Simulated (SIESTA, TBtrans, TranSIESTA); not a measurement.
## Green-function transport: Na chain with one C atom in line (relaxed at zero bias, lead layers held)

Which level of theory is enough for the transmission of Na chain with one C atom in line (relaxed at zero bias, lead layers held)? The current runs along the third cell vector; the first and last atoms are layers of the leads.

Program: SIESTA 5.4.2, TranSIESTA 5.4.2 and TBtrans 5.4.2. Level of theory: PBE, numerical atomic orbitals (DZP), PseudoDojo norm-conserving files converted to PSML; other levels are named step by step, in the first sound run; inputs show where later runs differ. Results are calculated unless marked as measured.

This is a report of a sequence of runs, with most program output left out.

## Step 1: The structure

The cell holds 11 atoms: 10 Na and 1 C. Its edges and angles: a = 9.000 Å, b = 9.000 Å, c = 33.988 Å, α = 90.0°, β = 90.0°, γ = 90.0°. Regions: left electrode layer, 3 atoms (3 Na); scattering region, 5 atoms (4 Na and 1 C); right electrode layer, 3 atoms (3 Na). Vacuum lies along a and b. The structure's axis is c.

## Step 2: Relaxation with the leads held

Contact distances set the coupling to the leads, so they are relaxed before any transport step; the lead layers are held so that they stay copies of the electrode cell.

Input file RELAX.fdf:

```
SystemLabel RELAX
NumberOfAtoms 11
NumberOfSpecies 2
%block ChemicalSpeciesLabel
  1 11 Na
  2 6 C
%endblock ChemicalSpeciesLabel
LatticeConstant 1.0 Ang
%block LatticeVectors
  9.000000 0.000000 0.000000
  0.000000 9.000000 0.000000
  0.000000 0.000000 33.988400
%endblock LatticeVectors
AtomicCoordinatesFormat Ang
%block AtomicCoordinatesAndAtomicSpecies
  4.500000 4.500000 1.650000 1
  4.500000 4.500000 4.950000 1
  4.500000 4.500000 8.250000 1
  4.500000 4.500000 11.550000 1
  4.500000 4.500000 14.850000 1
  4.500000 4.500000 16.994200 2
  4.500000 4.500000 19.138400 1
  4.500000 4.500000 22.438400 1
  4.500000 4.500000 25.738400 1
  4.500000 4.500000 29.038400 1
  4.500000 4.500000 32.338400 1
%endblock AtomicCoordinatesAndAtomicSpecies
XC.Functional GGA
XC.Authors PBE
PAO.BasisSize DZP
PAO.EnergyShift 0.01 Ry
PAO.SplitNorm 0.15
Mesh.Cutoff 300 Ry
ElectronicTemperature 800 K
Spin non-polarized
MaxSCFIterations 100
SCF.MustConverge false
SCF.DM.Tolerance 0.0002
SCF.H.Tolerance 0.002 eV
SCF.Mixer.Method Pulay
SCF.Mixer.Weight 0.1
SCF.Mixer.History 10
WriteMullikenPop 1
%block kgrid.MonkhorstPack
  1 0 0 0.0
  0 1 0 0.0
  0 0 3 0.0
%endblock kgrid.MonkhorstPack
MD.TypeOfRun Broyden
MD.Steps 40
MD.MaxForceTol 0.05 eV/Ang
MD.MaxDispl 0.15 Ang
Geometry.Must.Converge false
WriteForces true
WriteMDXmol true
%block Geometry.Constraints
  atom [1 -- 3]
  atom [9 -- 11]
%endblock Geometry.Constraints
```

The run is started by

```console
$ OMP_NUM_THREADS=1 mpirun -n 4 siesta RELAX.fdf > relax.out
```

The job ended after 16 min (4 MPI ranks of Arm Neoverse V1, shared host; peak memory 1.3 GiB).

Relaxation path (22 of 29):

```csv
step,energy less that of the first step (eV)
1,0.0000
2,-0.0445
4,0.0118
5,1.5309
6,5.7040
8,-0.1637
9,-0.0551
10,0.4436
12,1.3643
13,0.1413
14,-0.1309
16,2.2705
17,5.1644
18,-0.0442
20,2.4579
21,-0.1767
22,-0.1186
24,-0.0532
25,-0.1681
26,-0.0941
28,-0.1594
29,-0.1384
```

The atoms that moved most (Å):

```csv
atom,dx,dy,dz,length
Na5,0.000,0.000,-0.191,0.191
Na7,0.000,0.000,0.191,0.191
Na8,0.000,0.000,0.177,0.177
Na4,0.000,0.000,-0.177,0.177
```

Final coordinates:

```xyz
11
Lattice="9.0000 0.0000 0.0000 0.0000 9.0000 0.0000 0.0000 0.0000 33.9884" Properties=species:S:1:pos:R:3
Na    4.5000    4.5000    1.6500
Na    4.5000    4.5000    4.9500
Na    4.5000    4.5000    8.2500
Na    4.5000    4.5000   11.3725
Na    4.5000    4.5000   14.6593
C     4.5000    4.5000   16.9942
Na    4.5000    4.5000   19.3291
Na    4.5000    4.5000   22.6159
Na    4.5000    4.5000   25.7384
Na    4.5000    4.5000   29.0384
Na    4.5000    4.5000   32.3384
```

Numbers from this step:

```
free energy                            : -12581.6960 eV
Fermi energy                           : -2.783 eV
orbitals                               : 103
largest force component on a free atom : 0.01928 eV/Å
geometry steps                         : 30
```

The path lists 29 of the run's 30 geometries; the energy of the last one is missing from the table. From the first geometry to the last the energy changes by -0.183 eV.

## Step 3: Bulk run of the lead

This step: PBE, numerical atomic orbitals (DZP), PseudoDojo norm-conserving files converted to PSML; periodic bulk run (SIESTA 5.4.2).

System of this step: principal layer of the lead. The cell holds 3 atoms: 3 Na. Cell: a = 9.000 Å, b = 9.000 Å, c = 9.900 Å, α = 90.0°, β = 90.0°, γ = 90.0°. Vacuum lies along a and b. The structure's axis is c.

First the electrode alone: a periodic run of one principal layer, saved for the self-energies. Its Fermi level is the reference for all that follows.

Input file ELEC.fdf:

```
SystemLabel ELEC
NumberOfAtoms 3
NumberOfSpecies 2
%block ChemicalSpeciesLabel
  1 11 Na
  2 6 C
%endblock ChemicalSpeciesLabel
LatticeConstant 1.0 Ang
%block LatticeVectors
  9.000000 0.000000 0.000000
  0.000000 9.000000 0.000000
  0.000000 0.000000 9.900000
%endblock LatticeVectors
AtomicCoordinatesFormat Ang
%block AtomicCoordinatesAndAtomicSpecies
  4.500000 4.500000 1.650000 1
  4.500000 4.500000 4.950000 1
  4.500000 4.500000 8.250000 1
%endblock AtomicCoordinatesAndAtomicSpecies
XC.Functional GGA
XC.Authors PBE
PAO.BasisSize DZP
PAO.EnergyShift 0.01 Ry
PAO.SplitNorm 0.15
Mesh.Cutoff 300 Ry
ElectronicTemperature 300 K
Spin non-polarized
MaxSCFIterations 200
SCF.MustConverge true
SCF.DM.Tolerance 0.0001
SCF.H.Tolerance 0.001 eV
SCF.Mixer.Method Pulay
SCF.Mixer.Weight 0.1
SCF.Mixer.History 10
WriteMullikenPop 1
%block kgrid.MonkhorstPack
  1 0 0 0.0
  0 1 0 0.0
  0 0 32 0.0
%endblock kgrid.MonkhorstPack
Diag.ParallelOverK true
TS.HS.Save true
TS.DE.Save true
```

The run is started by

```console
$ OMP_NUM_THREADS=1 mpirun -n 4 siesta ELEC.fdf > dzp.lead.out
```

Wall time 3.7 s (4 MPI ranks); peak memory 0.83 GiB.

Numbers from this step:

```
free energy                                    : -3727.3058 eV
Fermi energy                                   : -2.707 eV
orbitals                                       : 27
largest coupling past the next principal layer : 0 eV
```

SIESTA lists orbital radii in bohr. The longest on the lead's atoms, 8.81 bohr, is 4.66 Å, so two such orbitals overlap up to 9.32 Å; the nearest atoms of layers two apart are 13.20 Å apart. The projectors of the pseudopotentials let the Hamiltonian reach a little farther than the overlap.

A principal layer may touch only the next one. The stored Hamiltonian has no element past the next layer.

## Step 4: Self-consistent junction, 0 V, case PBE, DZP

This step: PBE, numerical atomic orbitals (DZP), PseudoDojo norm-conserving files converted to PSML; open system by non-equilibrium Green functions (TranSIESTA 5.4.2).

System of this step: Na chain with one C atom in line as built, then relaxed. The cell holds 11 atoms: 10 Na and 1 C. Cell: a = 9.000 Å, b = 9.000 Å, c = 33.988 Å, α = 90.0°, β = 90.0°, γ = 90.0°. Regions: left electrode layer, 3 atoms (3 Na); scattering region, 5 atoms (4 Na and 1 C); right electrode layer, 3 atoms (3 Na). Vacuum lies along a and b. The structure's axis is c.

The scattering region is made self-consistent with the leads attached; the density comes from a contour in the complex plane, and the charge is free to flow in or out.

Input file DEV.fdf:

```
SystemLabel DEV
NumberOfAtoms 11
NumberOfSpecies 2
%block ChemicalSpeciesLabel
  1 11 Na
  2 6 C
%endblock ChemicalSpeciesLabel
LatticeConstant 1.0 Ang
%block LatticeVectors
  9.000000 0.000000 0.000000
  0.000000 9.000000 0.000000
  0.000000 0.000000 33.988400
%endblock LatticeVectors
AtomicCoordinatesFormat Ang
%block AtomicCoordinatesAndAtomicSpecies
  4.500000 4.500000 1.650000 1
  4.500000 4.500000 4.950000 1
  4.500000 4.500000 8.250000 1
  4.500000 4.500000 11.372530 1
  4.500000 4.500000 14.659329 1
  4.500000 4.500000 16.994198 2
  4.500000 4.500000 19.329071 1
  4.500000 4.500000 22.615872 1
  4.500000 4.500000 25.738400 1
  4.500000 4.500000 29.038400 1
  4.500000 4.500000 32.338400 1
%endblock AtomicCoordinatesAndAtomicSpecies
XC.Functional GGA
XC.Authors PBE
PAO.BasisSize DZP
PAO.EnergyShift 0.01 Ry
PAO.SplitNorm 0.15
Mesh.Cutoff 300 Ry
ElectronicTemperature 300 K
Spin non-polarized
MaxSCFIterations 200
SCF.MustConverge true
SCF.DM.Tolerance 0.002
SCF.H.Tolerance 0.03 eV
TS.SCF.DM.Tolerance 0.0001
TS.SCF.H.Tolerance 2.205e-04 Ry
SCF.Mixer.Method Pulay
SCF.Mixer.Weight 0.1
SCF.Mixer.History 10
WriteMullikenPop 1
%block kgrid.MonkhorstPack
  1 0 0 0.0
  0 1 0 0.0
  0 0 5 0.0
%endblock kgrid.MonkhorstPack
%block TS.Elecs
  Left
  Right
%endblock TS.Elecs
%block TS.Elec.Left
  HS ELEC.TSHS
  DM-init bulk
  chemical-potential Left
  semi-inf-direction -A3
  electrode-position 1
  bulk true
  Eta 0.0001 eV
  Out-of-core true
  tbt.Out-of-core false
%endblock TS.Elec.Left
%block TS.Elec.Right
  HS ELEC.TSHS
  DM-init bulk
  chemical-potential Right
  semi-inf-direction +A3
  electrode-position end -1
  bulk true
  Eta 0.0001 eV
  Out-of-core true
  tbt.Out-of-core false
%endblock TS.Elec.Right
%block TS.ChemPots
  Left
  Right
%endblock TS.ChemPots
%block TS.ChemPot.Left
  mu V/2
  contour.eq
    begin
      C-Left
      T-Left
    end
%endblock TS.ChemPot.Left
%block TS.Contour.C-Left
  part circle
  from -80.0 eV + V/2 to -10 kT + V/2
  points 40
  method g-legendre
%endblock TS.Contour.C-Left
%block TS.Contour.T-Left
  part tail
  from prev to inf
  points 10
  method g-fermi
%endblock TS.Contour.T-Left
%block TS.ChemPot.Right
  mu -V/2
  contour.eq
    begin
      C-Right
      T-Right
    end
%endblock TS.ChemPot.Right
%block TS.Contour.C-Right
  part circle
  from -80.0 eV - V/2 to -10 kT - V/2
  points 40
  method g-legendre
%endblock TS.Contour.C-Right
%block TS.Contour.T-Right
  part tail
  from prev to inf
  points 10
  method g-fermi
%endblock TS.Contour.T-Right
TS.Elecs.Neglect.Principal true
TS.Contours.Eq.Pole 2.5 eV
%block TS.Contours.nEq
  neq
%endblock TS.Contours.nEq
%block TS.Contour.nEq.neq
  part line
  from -|V|/2 - 5 kT to |V|/2 + 5 kT
  delta 0.02 eV
  method mid-rule
%endblock TS.Contour.nEq.neq
SaveElectrostaticPotential true
DM.UseSaveDM true
SolutionMethod transiesta
TS.Voltage 0 eV
TS.SCF.dQ.Converge false
TS.Contours.nEq.Eta 0.005 eV
```

The run is started by

```console
$ OMP_NUM_THREADS=1 mpirun -n 4 siesta DEV.fdf > dzp.scf0.out
```

It took 48 s on 4 MPI ranks; peak memory 1.2 GiB.

This step gave:

```
orbitals                         : 103
excess charge of the open region : 0.103 e
```

The open region is not held to a fixed charge; it ends 0.10 electron over neutrality, which is much: levels can be shifted.

## Step 5: Transmission at zero bias, case PBE, DZP

This step: PBE, numerical atomic orbitals (DZP), PseudoDojo norm-conserving files converted to PSML; open system by non-equilibrium Green functions (TBtrans 5.4.2).

T(E) comes from the Green function of the saved Hamiltonian with both leads attached, energy by energy.

Input file TBT.fdf:

```
TS.Voltage 0 eV
%block TBT.k
  1 0 0 0.0
  0 1 0 0.0
  0 0 1 0.0
%endblock TBT.k
%block TBT.Contour.line
  from -2.0125 eV to 2.0125 eV
  delta 0.025 eV
  method mid-rule
%endblock TBT.Contour.line
TBT.T.Bulk true
TBT.DOS.Gf true
TBT.T.Eig 3
TBT.Elecs.Eta 0.0001 eV
TBT.DOS.A true
TBT.Current.Orb true
%include DEV.fdf
```

The run is started by

```console
$ OMP_NUM_THREADS=1 mpirun -n 4 tbtrans TBT.fdf > dzp.tbt0.out
```

Elapsed: 0.76 s, on 4 MPI ranks; peak memory 0.22 GiB.

This step gave:

| Property | Result |
| --- | --- |
| transmission at the Fermi level | 0.5217 |
| open channels of the lead | 0.9995 |
| conductance | 0.5203 G₀ |
| thermopower | 9.537 μV/K |

One spin; set to 0 where a lead has no channel. Table of transmission by energy, zero at the Fermi level:

```csv
energy (eV),transmission
-2.000,0
-1.900,0
-1.800,0
-1.700,0
-1.600,0
-1.500,0
-1.400,0
-1.300,0
-1.200,0
-1.100,0
-1.000,0
-0.900,0
-0.825,0.968
-0.800,0.754
-0.700,0.439
-0.600,0.435
-0.500,0.496
-0.400,0.566
-0.300,0.612
-0.225,0.620
-0.200,0.618
-0.100,0.584
0.000,0.522
0.100,0.448
0.200,0.378
0.300,0.318
0.400,0.271
0.500,0.236
0.600,0.211
0.700,0.193
0.800,0.181
0.900,0.174
1.000,0.170
1.100,0.170
1.200,0.172
1.300,0.176
1.400,0.182
1.500,0.188
1.600,0.194
1.700,0.198
1.800,0.198
1.900,0.192
2.000,0.175
```

Mulliken DOS an atom, one spin over height of the atomic layer and energy from the Fermi level.

log10 of the mean of each cell in states/eV; the least values stand at a floor. Values, 12 rows by 5 columns:
```
-0.2 -0.6 -1.2 -0.6 -0.2
-0.6 -0.7 -1.2 -0.7 -0.6
-0.8 -0.8 -1.2 -0.8 -0.8
-0.8 -0.8 -1.1 -0.8 -0.8
-0.7 -0.7 -0.9 -0.7 -0.7
-0.5 -0.7 -0.7 -0.7 -0.5
-0.3 -0.7 -0.6 -0.7 -0.3
-0.4 -0.7 -0.4 -0.7 -0.4
-0.5 -0.3  0.0 -0.3 -0.5
-4.4 -5.1 -4.7 -5.1 -4.4
-4.4 -5.4 -5.2 -5.4 -4.4
-4.5 -5.4 -5.4 -5.4 -4.5
```
Columns: height of the atomic layer (Å) from 11.4 to 22.6 (not evenly spaced); rows upwards: energy from the Fermi level (eV) from -2 to 2.

One spin. Table of open channels of the lead by energy, zero at the Fermi level:

```csv
energy (eV),open channels of the lead
-0.900,4.2e-6
-0.800,0.999
-0.700,0.999
-0.600,0.999
-0.500,0.999
-0.400,0.999
-0.300,0.999
-0.200,0.999
-0.100,0.999
0.000,1.000
0.100,1.000
0.200,1.000
0.300,1.000
0.400,1.000
0.500,1.000
0.600,1.000
0.700,1.000
0.800,1.000
0.900,1.000
1.000,1.000
1.100,1.000
1.200,1.000
1.300,1.000
1.400,1.000
1.500,1.000
1.600,1.000
1.700,1.000
1.800,1.000
1.900,3.00
2.000,3.00
```

The density of states, device has structure finer than the step of the table below, so its rows give means over 0.1 eV, whole bins alone (the curve runs from -2 to 2 eV). Peaks (eV: height): -0.85: 11.3.

One spin; device region. Density of states, device against energy, zero at the Fermi level; means over each step:

```csv
energy (eV),"density of states, device (states/eV)"
-1.0,2.9e-4
-0.9,2.47
-0.8,6.10
-0.7,1.78
-0.6,1.47
-0.5,1.57
-0.4,1.69
-0.3,1.75
-0.2,1.73
-0.1,1.66
0.0,1.57
0.1,1.39
0.2,1.23
0.3,1.09
0.4,0.959
0.5,0.859
0.6,0.785
0.7,0.736
0.8,0.707
0.9,0.697
1.0,0.703
1.1,0.723
1.2,0.754
1.3,0.795
1.4,0.842
1.5,0.892
1.6,0.943
1.7,0.988
1.8,1.10
1.9,2.19
```

Table of eigenchannel transmission by energy, zero at the Fermi level:

```csv
energy (eV),channel 1,channel 2,channel 3
-2.000,5.6e-11,6.5e-16,5.0e-18
-1.800,5.4e-11,7.3e-16,4.9e-17
-1.600,5.2e-11,1.4e-15,3.0e-16
-1.400,5.1e-11,1.6e-14,4.7e-16
-1.200,5.4e-11,5.0e-13,5.6e-16
-1.000,3.5e-10,2.1e-11,5.6e-16
-0.800,0.754,5.0e-11,2.2e-16
-0.600,0.435,4.9e-11,1.0e-15
-0.400,0.566,4.7e-11,2.6e-15
-0.200,0.618,4.6e-11,1.3e-15
0.000,0.522,4.4e-11,2.8e-13
0.200,0.378,4.2e-11,1.1e-15
0.400,0.271,4.0e-11,7.0e-16
0.600,0.211,3.8e-11,6.6e-16
0.800,0.181,3.7e-11,6.3e-16
1.000,0.170,3.5e-11,7.6e-16
1.200,0.172,3.3e-11,3.0e-15
1.400,0.182,3.2e-11,2.2e-14
1.600,0.194,3.0e-11,4.0e-13
1.800,0.198,1.5e-10,1.5e-10
2.000,0.167,0.00418,0.00418
```

The conductance is 0.520 G0. At the Fermi level one eigenchannel carries it, with T = 0.52. By hand: With G0 = 2e²/h = 77.48 µS, G = 0.520 × 77.48 µS = 40.3 µS, a resistance of 24.8 kΩ. Mott's formula S = −(π²k²T/3e) d ln T/dE has the factor 7.33 µV/K × eV at 300 K; T(−0.05 eV) = 0.5551 and T(+0.05 eV) = 0.4855 give a slope of -1.34 per eV and S ≈ 9.81 µV/K, against 9.54 from the full integral. The shot noise follows from the channels: F = ΣT(1 − T)/ΣT = 0.250 / 0.522 = 0.48.

## Step 6: The junction at zero bias, case basis TZP

This step: PBE, numerical atomic orbitals (TZP), PseudoDojo norm-conserving files converted to PSML; open system by non-equilibrium Green functions (TranSIESTA 5.4.2).

Changed here: basis TZP. A smaller basis is cheaper as a rule and a larger one more complete; the conductance shows what that is worth. The electrode was run again at this level first.

Edit DEV.fdf of step 4 so:

```diff
@@ -29,3 +29,3 @@
 XC.Authors PBE
-PAO.BasisSize DZP
+PAO.BasisSize TZP
 PAO.EnergyShift 0.01 Ry
```

The run is started by

```console
$ OMP_NUM_THREADS=1 mpirun -n 4 siesta DEV.fdf > tzp.scf0.out
```

The job ended after 46 s (4 MPI ranks; peak memory 1.2 GiB).

The open region is not held to a fixed charge; it ends 0.10 electron over neutrality, which is much: levels can be shifted.

## Step 7: T(E) at 0 V, case basis TZP

This step: PBE, numerical atomic orbitals (TZP), PseudoDojo norm-conserving files converted to PSML; open system by non-equilibrium Green functions (TBtrans 5.4.2).

TBT.fdf is that of step 5.

The run is started by

```console
$ OMP_NUM_THREADS=1 mpirun -n 4 tbtrans TBT.fdf > tzp.tbt0.out
```

It took 0.81 s on 4 MPI ranks; peak memory 0.22 GiB.

One spin; set to 0 where a lead has no channel. The transmission by energy, zero at the Fermi level:

```csv
energy (eV),transmission
-2.000,0
-1.900,0
-1.800,0
-1.700,0
-1.600,0
-1.500,0
-1.400,0
-1.300,0
-1.200,0
-1.100,0
-1.000,0
-0.900,0
-0.850,0.920
-0.800,0.658
-0.700,0.407
-0.600,0.417
-0.500,0.485
-0.400,0.559
-0.300,0.608
-0.225,0.618
-0.200,0.616
-0.100,0.582
0.000,0.520
0.100,0.446
0.200,0.376
0.300,0.316
0.400,0.269
0.500,0.234
0.600,0.209
0.700,0.192
0.800,0.180
0.900,0.173
1.000,0.170
1.100,0.170
1.200,0.172
1.300,0.177
1.400,0.182
1.500,0.189
1.600,0.195
1.700,0.199
1.800,0.198
1.900,0.192
2.000,0.175
```

The conductance is 0.519 G0, within 0.5 % of that of the case PBE, DZP. At the Fermi level one eigenchannel carries it, with T = 0.52.

## Step 8: Self-consistent junction, 0 V, case basis TZP, energy shift 0.002 Ry

This step: PBE, numerical atomic orbitals (TZP), PseudoDojo norm-conserving files converted to PSML; open system by non-equilibrium Green functions (TranSIESTA 5.4.2).

Changed here: basis TZP, energy shift 0.002 Ry. A smaller basis is cheaper as a rule and a larger one more complete; the conductance shows what that is worth. The electrode was run again at this level first.

Edit DEV.fdf of step 6 so:

```diff
@@ -30,3 +30,3 @@
 PAO.BasisSize TZP
-PAO.EnergyShift 0.01 Ry
+PAO.EnergyShift 0.002 Ry
 PAO.SplitNorm 0.15
```

The run is started by

```console
$ OMP_NUM_THREADS=1 mpirun -n 4 siesta DEV.fdf > long.scf0.out
```

Run time: 2.1 min. Hardware: 4 MPI ranks; peak memory 1.4 GiB.

The open region is not held to a fixed charge; it ends 0.083 electron over neutrality, which can shift levels.

## Step 9: T(E) at 0 V, case basis TZP, energy shift 0.002 Ry

This step: PBE, numerical atomic orbitals (TZP), PseudoDojo norm-conserving files converted to PSML; open system by non-equilibrium Green functions (TBtrans 5.4.2).

TBT.fdf is that of step 7.

The run is started by

```console
$ OMP_NUM_THREADS=1 mpirun -n 4 tbtrans TBT.fdf > long.tbt0.out
```

Wall time 0.9 s (4 MPI ranks); peak memory 0.22 GiB.

One spin; set to 0 where a lead has no channel. The transmission by energy, zero at the Fermi level:

energy (eV), transmission and a bar:
```
   -2.000      0.000 
   -1.900      0.000 
   -1.800      0.000 
   -1.700      0.000 
   -1.600      0.000 
   -1.500      0.000 
   -1.400      0.000 
   -1.300      0.000 
   -1.200      0.000 
   -1.100      0.000 
   -1.000      0.000 
   -0.900      0.000 
   -0.800      0.983 ##############################
   -0.700      0.715 ######################
   -0.600      0.594 ##################
   -0.500      0.573 #################
   -0.400      0.578 ##################
   -0.300      0.584 ##################
   -0.200      0.575 ##################
   -0.100      0.546 #################
    0.000      0.497 ###############
    0.100      0.437 #############
    0.200      0.377 ###########
    0.300      0.323 ##########
    0.400      0.280 #########
    0.500      0.247 ########
    0.600      0.223 #######
    0.700      0.207 ######
    0.800      0.196 ######
    0.900      0.191 ######
    1.000      0.189 ######
    1.100      0.190 ######
    1.200      0.194 ######
    1.300      0.199 ######
    1.400      0.206 ######
    1.500      0.212 ######
    1.600      0.217 #######
    1.700      0.220 #######
    1.800      0.218 #######
    1.900      0.212 ######
    2.000      0.199 ######
```

The conductance is 0.495 G0, 4.8 % under that of the case PBE, DZP. At the Fermi level one eigenchannel carries it, with T = 0.50. By hand: Mott's formula S = −(π²k²T/3e) d ln T/dE has the factor 7.33 µV/K × eV at 300 K; T(−0.05 eV) = 0.5232 and T(+0.05 eV) = 0.4676 give a slope of -1.12 per eV and S ≈ 8.23 µV/K, against 8.05 from the full integral.

## Step 10: The junction at zero bias, case periodic cell

This step: PBE, numerical atomic orbitals (DZP), PseudoDojo norm-conserving files converted to PSML; periodic run of the junction (SIESTA 5.4.2).

Changed here: periodic cell. A periodic run needs no contour and no self-energies in its cycle; at zero bias it agrees with the open one where the leads screen well.

Edit DEV.fdf of step 8 so:

```diff
@@ -29,4 +29,4 @@
 XC.Authors PBE
-PAO.BasisSize TZP
-PAO.EnergyShift 0.002 Ry
+PAO.BasisSize DZP
+PAO.EnergyShift 0.01 Ry
 PAO.SplitNorm 0.15
@@ -37,6 +37,4 @@
 SCF.MustConverge true
-SCF.DM.Tolerance 0.002
-SCF.H.Tolerance 0.03 eV
-TS.SCF.DM.Tolerance 0.0001
-TS.SCF.H.Tolerance 2.205e-04 Ry
+SCF.DM.Tolerance 0.0001
+SCF.H.Tolerance 0.001 eV
 SCF.Mixer.Method Pulay
@@ -133,5 +131,3 @@
 DM.UseSaveDM true
-SolutionMethod transiesta
-TS.Voltage 0 eV
-TS.SCF.dQ.Converge false
-TS.Contours.nEq.Eta 0.005 eV
+SolutionMethod diagon
+TS.HS.Save true
```

The run is started by

```console
$ OMP_NUM_THREADS=1 mpirun -n 4 siesta DEV.fdf > periodic.scf0.out
```

The job ended after 31 s (4 MPI ranks; peak memory 1.2 GiB).

Counted from each run's Fermi level, the end layer's on-site energies lie 0.068 eV from those of the bulk electrode, a step that scatters a little.

[end of part 1 of 2]

[Logs are printed without paths, hosts, clocks, repeated set-up lines and the standing remarks that a program may print on its own settings, such as how far it seeks lower states.]

[Hosts, paths, dates, database ids (printed as entryN), source tags and the programs' standing remarks are cut or masked in the printed files.]
